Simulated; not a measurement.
## WS2/WSe2 (heterobilayer): band gap by G0W0 on PBE

How far does one-shot GW move the PBE gap of WS2/WSe2 (heterobilayer)?

Calculated with an electronic-structure code; PBE, then G0W0 on it, plane waves, PAW.

### 1. Starting point

The cell holds 6 atoms: 2 W, 2 S and 2 Se. Cell: a = 3.252 Å, b = 3.252 Å, c = 46.300 Å, α = 90.0°, β = 90.0°, γ = 120.0°. Regions: layer 1 (WS2), 3 atoms (1 W and 2 S); layer 2 (WSe2), 3 atoms (1 W and 2 Se). Vacuum lies along c.

The start is a generated structure, not a measured one. At the settings of the band run the largest force is still 0.13 eV/Å. Spin-orbit coupling is left out unless a step names it. The default PAW set here is soft_1. Its files were made with PBE. The Coulomb interaction is cut off across the vacuum.

### 2. Relaxing the structure

The structure is relaxed first.

This step: DFT, PBE-D3(BJ), plane waves, PAW.

input.yaml reads:

```yaml
crystal:
  lattice:
    - [3.2525, 0.0, 0.0]
    - [-1.62625, 2.8167476258, 0.0]
    - [0.0, 0.0, 46.3]
  atoms:
    - { symbol: W, position: [0.3333333333, 0.6666666667, 0.4309935205] }
    - { symbol: S, position: [0.6666666667, 0.3333333333, 0.4649028078] }
    - { symbol: S, position: [0.6666666667, 0.3333333333, 0.3970842333] }
    - { symbol: W, position: [0.6666666667, 0.3333333333, 0.5668466523] }
    - { symbol: Se, position: [0.0, 0.0, 0.6029157667] }
    - { symbol: Se, position: [0.0, 0.0, 0.5307775378] }
  periodic: [true, true, false]
kpoints:
  mp_grid: { grid: [9, 9, 1] }
hamiltonian:
  xc: pbe
  dispersion: d3bj
  pseudopotentials: { kind: paw, paw: { folder: "./paw" } }
scf:
  occupations: { method: fermi_dirac, width: 0.02 }
relax:
  f_tol: 0.01
  max_steps: 100
  cell: {}
```

The run is started by

```
dft run input.yaml --threads 3 --pin off --max-ram 92160MiB --backend cuda --events-out ev --progress --plain --runs-dir out --devices 1 --max-vram 13GiB
```

Numbers of over 12 decimals in the logs are rounded to 6 here.

The log of the run:

```text
GPUs: using 1 of 1 available (devices: 1).
Engine: dft, x86_64-unknown-linux-gnu
Pseudopotentials: kind: paw
Pseudopotential: W, paw, valence charge 14, recommended cutoff 420 eV (normal), <dir>
Pseudopotential: S, paw, valence charge 6, recommended cutoff 420 eV (normal), <dir>
Pseudopotential: Se, paw, valence charge 16, recommended cutoff 420 eV (normal), <dir>
Functional definition: PBE
  parameter kappa = 0.804
  parameter beta = 0.066725
  exchange = pbe_x(kappa = kappa, mu = beta*pi^2/3)
  correlation = pbe_c(beta = beta)
device memory: the entry about to start is reckoned to put 4.6 GiB on a device that reports 59.4 GiB free (of which the cap on the GPU budget leaves the run 13.0 GiB)
GPU FFT provider: cuFFT
GPU libraries: cuBLAS 13.8.2, cuFFT 12.4.0, cuSOLVER 12.3.4
Crystal: 6 atoms, lattice volume = 424.176 Å³
Basis set: ecut = 420 eV, 8435 PW (Γ), exchange–correlation on 48×48×640 points (8 copies of the dense FFT grid, shifted against one another)
Bands: 44, of which v1, the nominal top of the filled ones, is band 36 counted from 1 (35 counted from 0)
Symmetry: 6 space group operations
Space group: P3m1 (ITA 156), of the structure as read, at distance tolerance 7.5e-5 Å
k-points: 12 of 81 (time reversal used)
Non-local potential: W, projectors of the file, l = 0: 3, l = 1: 2, l = 2: 2, l = 3: 1
Non-local potential: S, projectors of the file, l = 0: 2, l = 1: 2, l = 2: 1
Non-local potential: Se, projectors of the file, l = 0: 2, l = 1: 2, l = 2: 3, l = 3: 1
PAW form: soft (Blöchl's): semilocal exchange-correlation on the pseudo side does not see the compensation charge
PAW one-centre angular grid: W, 590 points (default); XC on 64 Gauss nodes
PAW one-centre angular grid: S, 110 points (default); XC on 64 Gauss nodes
PAW one-centre angular grid: Se, 590 points (default); XC on 64 Gauss nodes
Initial wavefunctions: pseudopotential atomic-orbital guess
GPU buffer pool allocated for 184320 grid points (all kernels)
GPU transforms: local potential and band sums: pruned to the plane-wave sphere, on 24×24×320
Functional: x = pbe(κ = 0.804, μ = 0.219515), c = pbe(β = 0.066725)
SCF iter   1: F=—  HF=-33521.127777 eV  |F-HF|=—  |Δ(HF+E_count)|=         —  Δρ=2.16e-2  dr2=2.63e0  ethr=3.10e-3  ⟨swp⟩=17.8  Hψ=3698  notcnv=0
preconditioner: auto → Resta (q_TF=auto, 2.030 Å⁻¹)  ε∞=2.5  [insulator: Δε(μ)=1.158 eV  Ē_g=8.727 eV  σ=0.020 eV  W_gap=1.00  n_scr=28 (ndim 8)  ℏωp=10.8 eV  f_vac=0.713  D(μ)=0.00/eV (n_scr^D=0)  ε∞_Penn≈2.5  vacuum switching on, ρ_ref=5.5e-3 e/Å³]
SCF iter   2: F=—  HF=-33520.540412 eV  |F-HF|=—  |Δ(HF+E_count)|=   5.87e-1  Δρ=1.04e-2  dr2=7.05e-1  ethr=3.10e-3  ⟨swp⟩=4.1  Hψ=1135  notcnv=0  defer=19
SCF iter   3: F=—  HF=-33520.461889 eV  |F-HF|=—  |Δ(HF+E_count)|=   7.85e-2  Δρ=6.34e-3  dr2=3.17e-1  ethr=9.79e-4  ⟨swp⟩=4.0  Hψ=985  notcnv=0  defer=25
SCF iter   4: F=—  HF=-33520.422922 eV  |F-HF|=—  |Δ(HF+E_count)|=   3.90e-2  Δρ=1.88e-3  dr2=2.27e-2  ethr=4.40e-4  ⟨swp⟩=4.1  Hψ=1069  notcnv=0  defer=20
SCF iter   5: F=—  HF=-33520.426102 eV  |F-HF|=—  |Δ(HF+E_count)|=   3.18e-3  Δρ=1.13e-3  dr2=4.36e-2  ethr=3.15e-5  ⟨swp⟩=5.0  Hψ=1263  notcnv=0  defer=20
SCF iter   6: F=—  HF=-33520.422669 eV  |F-HF|=—  |Δ(HF+E_count)|=   3.43e-3  Δρ=2.82e-4  dr2=1.74e-3  ethr=3.15e-5  ⟨swp⟩=3.6  Hψ=862  notcnv=0  defer=23
SCF iter   7: F=—  HF=-33520.422753 eV  |F-HF|=—  |Δ(HF+E_count)|=   8.48e-5  Δρ=2.22e-4  dr2=6.01e-4  ethr=2.41e-6  ⟨swp⟩=3.4  Hψ=1029  notcnv=0  defer=23
SCF iter   8: F=—  HF=-33520.422824 eV  |F-HF|=—  |Δ(HF+E_count)|=   7.09e-5  Δρ=1.10e-4  dr2=1.14e-4  ethr=8.34e-7  ⟨swp⟩=2.8  Hψ=715  notcnv=0  defer=23
SCF iter   9: F=—  HF=-33520.422619 eV  |F-HF|=—  |Δ(HF+E_count)|=   2.06e-4  Δρ=5.23e-5  dr2=3.16e-5  ethr=1.58e-7  ⟨swp⟩=3.3  Hψ=976  notcnv=0  defer=23
SCF iter  10: F=—  HF=-33520.423059 eV  |F-HF|=—  |Δ(HF+E_count)|=   4.40e-4  Δρ=2.15e-5  dr2=3.92e-6  ethr=4.38e-8  ⟨swp⟩=3.2  Hψ=1003  notcnv=0  defer=23
SCF iter  11: F=—  HF=-33520.423060 eV  |F-HF|=—  |Δ(HF+E_count)|=   1.58e-6  Δρ=5.93e-6  dr2=2.92e-7  ethr=5.45e-9  ⟨swp⟩=3.2  Hψ=938  notcnv=0  defer=23
SCF iter  12: F=—  HF=-33520.423061 eV  |F-HF|=—  |Δ(HF+E_count)|=   2.37e-7  Δρ=3.40e-6  dr2=1.55e-7  ethr=1.39e-10  ⟨swp⟩=8.2  Hψ=2552  notcnv=0
SCF iter  13: F=-33520.423061 eV  HF=-33520.423061 eV  |F-HF|=6.55e-9  |Δ(HF+E_count)|=   4.12e-9  Δρ=1.20e-6  dr2=6.32e-9  ethr=1.39e-10  ⟨swp⟩=6.0  Hψ=1996  notcnv=0
SCF 1 converged in 13 iterations: F = -33520.423061 eV  dr2 = 6.32e-9
  greatest PAW one-centre occupation: 1.000 electrons in one spin orbital (limit 2), on the Se atom at site 5 (counted from 0), in its partial waves of l = 2
relax step   1: F+E_penalty+E_count = -33520.42306067 eV  Δ(F+E_penalty+E_count) = +0.000e0 eV  max|allowed force component| = 4.971e-1 eV/Å  Δτ_max = 0.0000 Å  P = -3.311 N/m  Ω = 424.176 Å³  fix = [c, alpha, beta]  reactions: c -0.000 N/m  (13 SCF iters, dr2 threshold 1.00e-7 eV, accepted)
[...]
relax step   2: F+E_penalty+E_count = -33520.41800877 eV  Δ(F+E_penalty+E_count) = +5.052e-3 eV  max|allowed force component| = 7.698e-1 eV/Å  Δτ_max = 0.1941 Å  P = +2.055 N/m  Ω = 407.876 Å³  energy of the carried Pulay correction = +1.184e-3 eV  fix = [c, alpha, beta]  (10 SCF iters, dr2 threshold 6.00e-7 eV, rejected (line search))
[...]
relax step   3: F+E_penalty+E_count = -33520.46931731 eV  Δ(F+E_penalty+E_count) = -4.626e-2 eV  max|allowed force component| = 1.174e-1 eV/Å  Δτ_max = 0.0589 Å  P = -0.388 N/m  Ω = 415.634 Å³  energy of the carried Pulay correction = +6.147e-4 eV  fix = [c, alpha, beta]  reactions: c -0.000 N/m  (16 SCF iters, accepted)
[...]
relax step   4: F+E_penalty+E_count = -33520.47066791 eV  Δ(F+E_penalty+E_count) = -1.351e-3 eV  max|allowed force component| = 8.033e-2 eV/Å  Δτ_max = 0.0135 Å  P = -0.271 N/m  Ω = 415.572 Å³  energy of the carried Pulay correction = +6.192e-4 eV  fix = [c, alpha, beta]  reactions: c -0.000 N/m  (8 SCF iters, dr2 threshold 6.00e-7 eV, accepted)
[...]
relax step   5: F+E_penalty+E_count = -33520.47252908 eV  Δ(F+E_penalty+E_count) = -1.861e-3 eV  max|allowed force component| = 9.939e-3 eV/Å  Δτ_max = 0.0547 Å  P = +0.029 N/m  Ω = 415.435 Å³  energy of the carried Pulay correction = +6.292e-4 eV  fix = [c, alpha, beta]  reactions: c +0.000 N/m  (10 SCF iters, dr2 threshold 4.03e-7 eV, accepted)
[...]
relax step   6: F+E_penalty+E_count = -33520.47261676 eV  Δ(F+E_penalty+E_count) = -8.768e-5 eV  max|allowed force component| = 4.928e-3 eV/Å  Δτ_max = 0.0105 Å  P = -0.003 N/m  Ω = 415.484 Å³  energy of the carried Pulay correction = +6.256e-4 eV  fix = [c, alpha, beta]  reactions: c -0.000 N/m  (14 SCF iters, accepted)
[...]
relax step   7: F+E_penalty+E_count = -33520.47200862 eV  Δ(F+E_penalty+E_count) = +6.081e-4 eV  max|allowed force component| = 5.075e-3 eV/Å  Δτ_max = 0.0000 Å  P = -0.005 N/m  Ω = 415.484 Å³  fix = [c, alpha, beta]  reactions: c -0.000 N/m  stress off target by 5.10e-3 N/m on what of the cell is left free  SCF on the basis re-selected at this cell (its energy is not comparable with the rows above)  (9 SCF iters)
basis re-selected at this cell: Δ(F+E_penalty+E_count) = +6.081e-4 eV, ΔP = -0.002 N/m vs the last step (what re-selecting the basis moved, of the pressure what is left beyond the Pulay correction that the steps carried, after the strain that the cell walked since its last selection, with what the two solves' SCF thresholds leave and, on support functions, any second-order correction that the steps lacked; it is no m [...]
SCF converged after 9 iterations
Free energy (F): -33520.472009 eV
Harris-Foulkes:  -33520.472009 eV  (|F-HF|=2.91e-10)
Internal energy: -33520.472009 eV  (E = F + TS)
E sigma→0 (E₀):  -33520.472009 eV
Fermi energy:    -4.548856 eV
--- Per-component energies (eV) ---
  E_band       = -2279.323488
  E_kinetic    = 1279.282749
  E_local      = -415637.435764  (includes V_loc(G=0)·N_el)
  E_nonlocal   = -690.158978
  E_hartree    = 207149.392465
  E_xc         = -884.958604
  E_vxc        = -811.129736  (∫ρ·V_xc dr)
  E_paw        = -22632.047544  (= ΣΔE_a)
  E_vpaw       = -718.666144  (= ΣTr[D̂ρ^β])
  E_aug_tail   = -0.000420  (compensation charges beyond the density's cutoff)
  E_ewald      = 197897.782854
  E_disp       = -2.328767  (pairwise vdW)
  E_smearing   = -0.000000  (= −TS)
  E_closure    = 0.000000  (closes the sum)
  Σ components = -33520.472009   (vs F -33520.472009, Δ=0.00e0)
--- Forces (eV/Å), atoms counted from 1 ---
  atom   1  W     -0.00000000    -0.00000000     0.00229354
  atom   2  S     -0.00000000     0.00000000    -0.00085295
  atom   3  S      0.00000000     0.00000000    -0.00010181
  atom   4  W      0.00000000    -0.00000000     0.00320539
  atom   5  Se     0.00000000     0.00000000     0.00053136
  atom   6  Se     0.00000000     0.00000000    -0.00507538
  max |Σ_I F_I| component: 1.63e-7 eV/Å
--- 2D stress c σ (N/m, compression-positive) ---
       -0.005100      -0.000000      -0.000000
       -0.000000      -0.005100       0.000000
       -0.000000       0.000000      -0.000000
  P = ½ c Tr σ = -0.0051 N/m
--- Band table (eV; the first three rows and the last of 12) ---
  k-point 0: bands = [... 32 lower, -6.0509, -6.0509, -5.8560, -5.0618, -2.8992, -2.8992, -2.6978, -2.6978, ... 4 higher]
  k-point 1: bands = [... 32 lower, -6.3776, -6.1662, -5.8776, -5.3373, -3.0351, -2.9628, -2.8708, -2.5487, ... 4 higher]
  k-point 2: bands = [... 32 lower, -6.6624, -6.5377, -6.2764, -6.0081, -3.4464, -3.1571, -3.0294, -2.6451, ... 4 higher]
  k-point 11: bands = [... 32 lower, -7.8806, -7.6705, -5.6915, -5.0784, -4.0346, -3.1125, -2.5097, -2.3507, ... 4 higher]
--- Relaxed structure (6 steps of the walk, 5 accepted, 1 SCFs on fresh bases) ---
  F+E_penalty+E_count = -33520.47200862 eV   max|allowed force component| = 5.075e-3 eV/Å   (the final SCF, on the basis selected at the relaxed cell)
  cell:  # Å, volume = 415.4839 Å³
    - [3.219002, 0, 0]
    - [-1.609501, 2.787738, 0]
    - [0, 0, 46.3]
  atoms:
    - { symbol: W, position: [0.333333, 0.666667, 0.431843] }
    - { symbol: S, position: [0.666667, 0.333333, 0.465362] }
    - { symbol: S, position: [0.666667, 0.333333, 0.398254] }
    - { symbol: W, position: [0.666667, 0.333333, 0.566008] }
    - { symbol: Se, position: [-3.083095350165055e-17, -1.2335811382928862e-17, 0.602924] }
    - { symbol: Se, position: [-3.257495837279187e-17, -1.2335811382928862e-17, 0.529130] }
```

The job ended after 50 s (1 × NVIDIA H100 80GB HBM3 (shared by 6 runs) with 3 threads of AMD EPYC 7R13 (Zen 3), shared host; peak memory 1.1 GiB; 32 s of CPU time).

Relaxation path:

```
step  energy less that of the first step (eV)  largest force component (eV/Å)  volume (Å³)
   1                                   0.0000                          0.4971       424.18
   2                                   0.0051                          0.7698       407.88
   3                                  -0.0463                          0.1174       415.63
   4                                  -0.0476                          0.0803       415.57
   5                                  -0.0495                          0.0099       415.43
   6                                  -0.0496                          0.0049       415.48
  7*                                  -0.0489                          0.0051       415.48
```

Relaxation steps marked * repeat the geometry before them on a plane-wave basis chosen anew for their cell, so energy and pressure can jump there. Relaxation step 2 was tried and not accepted.

Forces are held to the 6 operations that the run works with; a distortion that breaks them can't arise in this run.

```
cell as run  before  after  change
      a (Å)   3.252  3.219  -1.0 %
      b (Å)   3.252  3.219  -1.0 %
```

The atoms that moved most (Å, along periodic axes as changes of fractional coordinates times the final cell, across vacuum about the mean position):

```
atom     dx     dy      dz  length
 Se6  0.000  0.000  -0.076   0.076
  S3  0.000  0.000   0.054   0.054
  W1  0.000  0.000   0.039   0.039
  W4  0.000  0.000  -0.039   0.039
  S2  0.000  0.000   0.021   0.021
```

The relaxed structure:

```xyz
6
Lattice="3.2190 0.0000 0.0000 -1.6095 2.7877 0.0000 0.0000 0.0000 46.3000" Properties=species:S:1:pos:R:3
W     0.0000    1.8585   19.9943
S     1.6095    0.9292   21.5463
S     1.6095    0.9292   18.4391
W     1.6095    0.9292   26.2062
Se    0.0000    0.0000   27.9154
Se    0.0000    0.0000   24.4987
```

The program's warnings for this run: band table not solved further.

### 3. Bands along the symmetry lines

Levels along a band path and on the mesh show where this functional puts the band edges.

This step: DFT, PBE, plane waves, PAW.

The cell differs from the one that the last finished run ended in (c 46.300 → 42.200 Å).

input.yaml reads:

```yaml
crystal:
  lattice:
    - [3.2190022178, 0.0, 0.0]
    - [-1.6095011089, 2.7877376955, 0.0]
    - [0.0, 0.0, 42.2]
  atoms:
    - { symbol: W, position: [0.3333333333, 0.6666666667, 0.4245745955] }
    - { symbol: S, position: [0.6666666667, 0.3333333333, 0.4613509029] }
    - { symbol: S, position: [0.6666666667, 0.3333333333, 0.3877223768] }
    - { symbol: W, position: [0.6666666667, 0.3333333333, 0.5717748791] }
    - { symbol: Se, position: [0.0, 0.0, 0.6122776232] }
    - { symbol: Se, position: [0.0, 0.0, 0.5313146296] }
  periodic: [true, true, false]
kpoints:
  mp_grid: { grid: [9, 9, 1] }
  band_path:
    path:
      - [0, 0, 0]
      - [0.5, 0, 0]
      - [0.3333333333333, 0.3333333333333, 0]
      - [0, 0, 0]
    npoints: 10
hamiltonian:
  xc: pbe
  pseudopotentials: { kind: paw, paw: { folder: "./paw" } }
scf:
  occupations: { method: fermi_dirac, width: 0.02 }
  n_extra_bands: 6
output:
  eigenvalues: true
  forces: true
  stress: true
  write_density: true
  write_potential: true
  elf: true
  volumetric_format: npy
```

The log of the run:

```text
[...]
GPUs: using 1 of 1 available (devices: 1).
[...]
GPU FFT provider: cuFFT
GPU libraries: cuBLAS 13.8.2, cuFFT 12.4.0, cuSOLVER 12.3.4
Crystal: 6 atoms, lattice volume = 378.692 Å³
Basis set: ecut = 420 eV, 7521 PW (Γ), exchange–correlation on 48×48×576 points (8 copies of the dense FFT grid, shifted against one another)
Bands: 42, of which v1, the nominal top of the filled ones, is band 36 counted from 1 (35 counted from 0)
Symmetry: 6 space group operations
[...]
k-points: 12 of 81 (time reversal used)
[...]
GPU buffer pool allocated for 165888 grid points (all kernels)
[...]
SCF iter   1: F=—  HF=-33518.857003 eV  |F-HF|=—  |Δ(HF+E_count)|=         —  Δρ=2.24e-2  dr2=2.64e0  ethr=3.10e-3  ⟨swp⟩=15.2  Hψ=3195  notcnv=0
[...]
SCF iter  12: F=-33518.143251 eV  HF=-33518.143251 eV  |F-HF|=7.39e-9  |Δ(HF+E_count)|=   6.74e-8  Δρ=1.98e-6  dr2=3.09e-8  ethr=1.39e-10  ⟨swp⟩=29.8  Hψ=6418  notcnv=0
SCF 1 converged in 12 iterations: F = -33518.143251 eV  dr2 = 3.09e-8
[...]
NSCF: frozen V_eff on 31 k-points
WARN: The input density's exchange-correlation potential varies sharply where the density is thin. Do not read a vacuum level from v_tot or v_xc, or from such a field of the output density. On a cell that repeats whose density bears no net charge and no dipole along the vacuum's axis use v_es (v_loc + v_h of the components); under efield.dipole_correction with no amplitude use v_es + v_field, which holds any external [...]
SCF converged after 12 iterations
Free energy (F): -33518.143251 eV
[...]
Internal energy: -33518.143251 eV  (E = F + TS)
E sigma→0 (E₀):  -33518.143251 eV
Fermi energy:    -4.549057 eV
[...]
--- Forces (eV/Å), atoms counted from 1 ---
  atom   1  W      0.00000000    -0.00000000    -0.08965188
  atom   2  S     -0.00000000     0.00000000    -0.02485002
  atom   3  S      0.00000000     0.00000000    -0.11191762
  atom   4  W      0.00000000    -0.00000000     0.07915776
  atom   5  Se     0.00000000     0.00000000     0.13254598
  atom   6  Se     0.00000000     0.00000000     0.01471491
  max |Σ_I F_I| component: 8.65e-7 eV/Å
--- 2D stress c σ (N/m, compression-positive) ---
        4.303562       0.000000       0.000000
        0.000000       4.303562       0.000000
        0.000000       0.000000       0.000000
  P = ½ c Tr σ = 4.3036 N/m
--- Band table (eV; the first three rows and the last of 12) ---
  k-point 0: bands = [... 32 lower, -6.0510, -6.0510, -5.8562, -5.0619, -2.8994, -2.8994, -2.6980, -2.6980, ... 2 higher]
  k-point 1: bands = [... 32 lower, -6.3777, -6.1664, -5.8778, -5.3375, -3.0353, -2.9630, -2.8711, -2.5490, ... 2 higher]
  k-point 2: bands = [... 32 lower, -6.6626, -6.5378, -6.2767, -6.0082, -3.4466, -3.1573, -3.0296, -2.6453, ... 2 higher]
  k-point 11: bands = [... 32 lower, -7.8808, -7.6706, -5.6917, -5.0785, -4.0349, -3.1126, -2.5099, -2.3509, ... 2 higher]
```

It took 21 s on 1 × NVIDIA H100 80GB HBM3 (shared by 6 runs) with 3 threads; peak memory 1.1 GiB.

In the SCF lines HF is the Harris–Foulkes energy and dr2 the Hartree energy of the density residual, in eV; the loop may stop once dr2 is under the threshold and the program's other checks hold. Hψ counts applications of the Hamiltonian.

Numbers from this step:

```yaml
filled_bands: 36
gap: 1.027 eV
valence_top_at: Γ
conduction_bottom_at: K
least_direct_gap: 1.044 eV
cell_height: 42.2 Å
thickness_between_outer_atoms: 9.476 Å
ionisation_potential_top_face: 4.974 eV
electron_affinity_top_face: 3.947 eV
```

Over mesh and path the gap is 1.027 eV, from k = Γ to k = (0.333, 0.333, 0.000). The least direct gap found is 1.044 eV, at k = (0.333, 0.333, 0.000). The program's warnings for this run: xc potential rough in thin density.

The electronic bands at the labelled points (eV, zero at the top of the highest nominally filled band):

```
  point  band 33  band 34  band 35  band 36  band 37  band 38  band 39  band 40
      Γ    -0.99    -0.99    -0.79     0.00     2.16     2.16     2.36     2.36
halfway    -1.75    -1.38    -1.34    -1.10     1.61     1.86     2.06     2.52
      M    -2.02    -1.51    -1.10    -0.70     2.07     2.55     2.75     2.79
halfway    -2.62    -2.40    -1.06    -0.38     1.75     2.43     2.81     3.07
      K    -2.82    -2.61    -0.63    -0.02     1.03     1.95     2.55     2.71
halfway    -1.89    -1.46    -1.38    -0.79     1.34     1.66     2.14     2.33
      Γ    -0.99    -0.99    -0.79     0.00     2.16     2.16     2.36     2.36
```

Valence density in the ca plane at fractional y = 0.333, with atoms of S and W within 0.2 Å of it. It is the smooth field of the valence electrons, not physical close to the nuclei.

Ten steps, logarithmic in the rise over the least value, from '0' (0.0 e/Å³) to '9' (5.5 e/Å³), each cell a mean:
```
00000013556554445565431123444577754433210000
00000125666654346666642112334799974322100000
00000135654654346646642111235899974321100000
00000124666654345666642112334799964332100000
00000013455544445555421123444567654443210000
00000001234445544443211234454444444544310000
00000001123345654332111234554433344554310000
00000001334445544443211234444444444444310000
```
Columns run along c (16.0 Å, from fractional 0.31 to 0.69 of the cell), rows up along a (3.2 Å). Atoms in or near the plane, at fractional coordinates: S at (0.46, 0.67), S at (0.39, 0.67), W at (0.57, 0.67).

ELF in the ca plane at fractional y = 0.333, with atoms of S and W within 0.2 Å of it. It is the smooth field of the valence electrons, not physical close to the nuclei.

Ten even steps from '0' (0.00) to '9' (0.93), each cell a mean:
```
00000000000000136898887422588887301355533553
00000000000001368997357523674489610123236666
00000000000001369995027523650179810012246237
00000000000001258997468523675589600123236666
00000000000000125788886322478887202456533443
00000000000000001234543232235532015777753223
00000000000000000001221233112110026777754334
00000000000000001245553222245542014677653223
```
Columns run along c (16.0 Å, from fractional 0.22 to 0.60 of the cell), rows up along a (3.2 Å). Atoms in or near the plane, at fractional coordinates: S at (0.46, 0.67), S at (0.39, 0.67), W at (0.57, 0.67).

[end of part 1 of 2]

[Paths, hosts, dates, memory and timing lines, banners, echoed tables and standing remarks are left out of the program output.]

[Logs are printed without paths, hosts, clocks, repeated set-up lines and the standing remarks that a program may print on its own settings, such as how far it seeks lower states.]

[Runs of the session that timed out or met a known fault of the program may be left out.]

[Cells called generated may have been cut or substituted from an entry of the Crystallography Open Database or the Materials Project.]

[Hosts, paths, dates, database ids (printed as entryN), source tags and the programs' standing remarks are cut or masked in the printed files.]
